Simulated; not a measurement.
# Calculated records

```
! title: SnPbSe3 (invented, perovskite type): runs on the way to band edges
! method: DFT PBE, scalar-relativistic, plane waves, PAW
! program: unnamed code
! settings of one run: cutoff 420 eV, 8×8×8 k-mesh, Gaussian occupations, smearing width 0.1 eV
! cost: 4 runs, 8.6 s in all on 4 threads of AMD EPYC 9R45, shared host (the runs of this entry)
! notes: The structure was built from a prototype and need not be the compound’s stable phase. The structure was built on a prototype and is not known to exist; its stability against other structures was not tested.
! volume per atom: 29.8 Å³
! gap on the k-mesh of the ground state: 0 eV
CELL_PARAMETERS angstrom
5.30338 0.00000 0.00000
0.00000 5.30338 0.00000
0.00000 0.00000 5.30338
ATOMIC_POSITIONS crystal
Pb 0.00000 0.00000 0.00000
Sn 0.50000 0.50000 0.50000
Se 0.50000 0.50000 0.00000
Se 0.50000 0.00000 0.50000
Se 0.00000 0.50000 0.50000
```

[Launcher and loader lines and one remark on files are left out of these logs.]

[Logs are printed without paths, hosts, clocks, repeated set-up lines and the standing remarks that a program may print on its own settings, such as how far it seeks lower states.]

[Hosts, paths, dates, database ids (printed as entryN), source tags and the programs' standing remarks are cut or masked in the printed files.]
